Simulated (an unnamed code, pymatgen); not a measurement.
## An unknown phase: cell and symmetry from its lines

The list is the powder pattern of one crystalline phase, taken with Mo Kα (mean) X-rays, λ = 0.71073 Å. It contains Ru, K and Cl. Its calculated density is 3.50 g/cm³.

Calculated pattern (pymatgen): kinematic powder X-ray diffraction, neutral independent atoms without anomalous dispersion, Lorentz-polarisation factor of an unpolarised beam without monochromator, isotropic B of 0.46 Å² (Ru), 0.5 Å² (K) and 0.57 Å² (Cl). Listed are all lines between 0° and 45°.

| 2θ (°) | d (Å) | I |
| --- | --- | --- |
| 8.334 | 4.8907 | 92.1 |
| 11.796 | 3.4582 | 93.8 |
| 14.460 | 2.8236 | 6.7 |
| 16.712 | 2.4453 | 100.0 |
| 18.701 | 2.1872 | 45.4 |
| 20.505 | 1.9966 | 42.7 |
| 23.720 | 1.7291 | 67.0 |
| 25.182 | 1.6302 | 23.4 |
| 26.568 | 1.5466 | 19.3 |
| 27.890 | 1.4746 | 1.2 |
| 29.157 | 1.4118 | 22.2 |
| 30.376 | 1.3564 | 10.2 |
| 31.552 | 1.3071 | 21.3 |
| 33.793 | 1.2227 | 9.8 |
| 34.866 | 1.1862 | 12.6 |
| 35.911 | 1.1527 | 9.8 |
| 36.930 | 1.1220 | 0.4 |
| 37.926 | 1.0936 | 25.5 |
| 38.899 | 1.0672 | 8.5 |
| 39.853 | 1.0427 | 4.4 |
| 41.706 | 0.9983 | 17.7 |
| 42.607 | 0.9781 | 3.8 |
| 43.494 | 0.9591 | 9.3 |
| 44.366 | 0.9412 | 0.3 |

Find the lattice, the cell and the symmetry.

Take 1/d² = (2 sin θ/λ)² for each line. The values are whole multiples N of one number, 0.041809 Å⁻², so the metric is cubic with N = h² + k² + l².

```
2θ (°)  1/d² (Å⁻²)   N       hkl  a = d√N (Å)
 8.334     0.04181   1       100       4.8905
11.796     0.08361   2       110       4.8907
14.460     0.12542   3       111       4.8907
16.712     0.16723   4       200       4.8907
18.701     0.20903   5       210       4.8908
20.505     0.25086   6       211       4.8906
23.720     0.33447   8       220       4.8906
25.182     0.37629   9  221, 300       4.8906
26.568     0.41809  10       310       4.8906
27.890     0.45989  11       311       4.8907
29.157     0.50169  12       222       4.8907
30.376     0.54351  13       320       4.8906
31.552     0.58532  14       321       4.8906
33.793     0.66892  16       400       4.8907
34.866     0.71073  17  410, 322       4.8907
35.911     0.75255  18  411, 330       4.8907
36.930     0.79436  19       331       4.8907
37.926     0.83619  20       420       4.8906
38.899     0.87796  21       421       4.8907
39.853     0.91979  22       332       4.8907
41.706     1.00342  24       422       4.8906
42.607     1.04520  25  430, 500       4.8907
43.494     1.08705  26  431, 510       4.8906
44.366     1.12885  27  511, 333       4.8906
```

Cell: a = 4.8907 Å; volume 117.0 Å³.

In the true structure no condition holds for general hkl: the lattice is primitive. The space group sets no further condition on zones or rows. Absences alone leave P23, Pm-3, P432, P-43m and Pm-3m; intensities must choose among them.

The cell's mass is ρV/1.6605 = 247 u, which 1 × KRuCl3 (246.53 u each) matches.

The structure behind the pattern is KRuCl3 in Pm-3m (no. 221):

```csv
site,atom,x,y,z
1a,Ru,0,0,0
1b,K,1/2,1/2,1/2
3d,Cl,1/2,0,0
```

A made-up structure: cell and coordinates come from a PBE relaxation of a made-up starting structure.

Measured cost of the runs behind these results (KRuCl3), all on 4 threads of Arm Neoverse V2, shared host:

| program | run | level | atoms | k-mesh | cutoff | wall time |
| --- | --- | --- | --- | --- | --- | --- |
| pymatgen | X-ray powder pattern | – | – | – | – | 1.2 s |
| unnamed code | cell relaxation | PBE | 5 | 5×5×5 | 420 eV | 3.3 s |

[Logs are printed without paths, hosts, clocks, repeated set-up lines and the standing remarks that a program may print on its own settings, such as how far it seeks lower states.]

[A formula made up here can match a known compound.]
